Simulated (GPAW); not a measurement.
Consider rock-salt (TiN)1-x(TiC)x, x = 0.25.

```xyz
16
Lattice="0.0000 4.2620 4.2620 4.2620 0.0000 4.2620 4.2620 4.2620 0.0000" Properties=species:S:1:pos:R:3 pbc="T T T"
Ti    8.5104    4.2674    4.2540
N     2.1259    4.2586    4.2566
Ti    6.3805    2.1361    4.2572
N     4.2572    6.3892    4.2560
Ti    6.3880    4.2594    2.1441
N     4.2571    4.2590    6.3862
Ti    4.2596    2.1292    2.1443
N     6.3883    6.3900    6.3868
Ti    4.2545    2.1257    6.3677
N     2.1259    2.1273    2.1239
Ti    6.3887    4.2582    6.3678
N     4.2579    4.2579    2.1231
Ti    2.1353    2.1190    4.2526
C     4.2578    2.1281    4.2566
Ti    4.2658    4.2504    4.2572
C     6.3884    4.2582    4.2560
```

Absorber: atom 1, with 2 C at 2.12 Å, 2 N at 2.13 Å and 2 N at 2.14 Å (octahedral). Method: GPAW, PBE, excited-electron core hole (neutral cell), 16-atom cell with 6.0 Å between holes, 6×6×6 k points, dipole transitions, Gaussian full width 0.94 eV up to 4 eV, rising linearly to 3.5 eV at 25 eV.

Q: What does the Ti K edge look like?

Main maxima up to 29 eV above the zero (height): 4.5 eV (0.57) and 17.1 eV (2.50). A K edge sees empty p states. The first eV above the zero hold little dipole weight, as the lowest empty bands are of d character; the main edge, of 4p character, rises through 0.6 near 8 eV above the zero. The total-energy difference is 4983.87 eV. One term is added: -22.82 eV, since the hole is spin-paired here and a spin-polarised one costs that much less in the free atom (computed apart). The photon energy is then 4961.05 eV. The tabulated edge of the element is 4966 eV. The functional leaves an error of a few eV in such absolute values.

The Ti K spectrum (energy from the lowest empty level; intensity scaled to a mean of 1 over the first 20 eV):

```
E (eV)  isotropic  ε ∥ x  ε ∥ z
  -2.0       0.00   0.00   0.00
  -1.5       0.00   0.00   0.00
  -1.0       0.00   0.00   0.00
  -0.5       0.01   0.01   0.00
   0.0       0.02   0.03   0.02
   0.5       0.04   0.05   0.03
   1.0       0.06   0.07   0.05
   1.5       0.09   0.10   0.09
   2.0       0.15   0.16   0.14
   2.5       0.22   0.25   0.16
   3.0       0.21   0.25   0.13
   3.5       0.23   0.26   0.16
   4.0       0.43   0.46   0.36
   4.5       0.57   0.57   0.55
   5.0       0.49   0.51   0.46
   5.5       0.34   0.39   0.24
   6.0       0.20   0.23   0.13
   6.5       0.14   0.14   0.14
   7.0       0.20   0.18   0.24
   7.5       0.35   0.31   0.42
   8.0       0.52   0.47   0.63
   8.5       0.67   0.60   0.80
   9.0       0.74   0.67   0.90
   9.5       0.76   0.70   0.88
  10.0       0.76   0.73   0.81
  10.5       0.77   0.77   0.76
  11.0       0.82   0.82   0.80
  11.5       0.93   0.90   0.97
  12.0       1.13   1.06   1.25
  12.5       1.37   1.29   1.54
  13.0       1.56   1.50   1.70
  13.5       1.66   1.63   1.72
  14.0       1.70   1.69   1.71
  14.5       1.74   1.73   1.75
  15.0       1.83   1.80   1.88
  15.5       1.98   1.92   2.09
  16.0       2.19   2.10   2.36
  16.5       2.39   2.28   2.60
  17.0       2.50   2.40   2.70
  17.5       2.45   2.37   2.59
  18.0       2.23   2.20   2.29
  18.5       1.92   1.93   1.90
  19.0       1.61   1.65   1.53
  19.5       1.37   1.42   1.27
  20.0       1.20   1.25   1.11
  20.5       1.10   1.13   1.03
  21.0       1.03   1.05   0.99
  21.5       0.96   0.97   0.95
  22.0       0.90   0.90   0.91
  22.5       0.85   0.84   0.86
  23.0       0.80   0.79   0.82
  23.5       0.76   0.75   0.78
  24.0       0.74   0.73   0.76
  24.5       0.73   0.72   0.76
  25.0       0.75   0.74   0.77
  25.5       0.79   0.78   0.81
  26.0       0.86   0.85   0.87
  26.5       0.95   0.95   0.96
  27.0       1.06   1.06   1.06
  27.5       1.18   1.18   1.16
  28.0       1.28   1.29   1.25
  28.5       1.35   1.37   1.31
  29.0       1.39   1.41   1.35
  29.5       1.40   1.42   1.35
```

Quadrupole 1s→3d transitions, which feed the pre-edge, are not in the dipole spectrum. The holes are only 6.0 Å apart, so the shape is probably not converged with cell size; no larger cell was run here.

What the underlying runs cost (GPAW, PBE, Ti4CN3, 16 atoms, cutoff 500 eV), all on 4 MPI ranks of Intel Xeon Platinum 8488C (Sapphire Rapids), shared host:

| run | k-mesh | spectrum's k-mesh | empty bands | core hole | wall time |
| --- | --- | --- | --- | --- | --- |
| SCF | 4×4×4 | – | – | – | 95 s |
| core-level spectrum | 5×5×5 | 6×6×6 | 121 | XCH | 10 min |

[Banner, clock and machine lines of the logs are left out without a mark of their own.]

[Logs are printed without paths, hosts, clocks, repeated set-up lines and the standing remarks that a program may print on its own settings, such as how far it seeks lower states.]

[Hosts, paths, dates, database ids (printed as entryN), source tags and the programs' standing remarks are cut or masked in the printed files.]

[Lists of maxima count a maximum above −3 eV only where it reaches 4 % of the highest in the window and stands out from its surroundings by 2 % of it (1.5 % where it reaches 55 %); shoulders and weaker maxima are passed over, and of the rest the first, up to two pre-edge ones and the few strongest are named.]
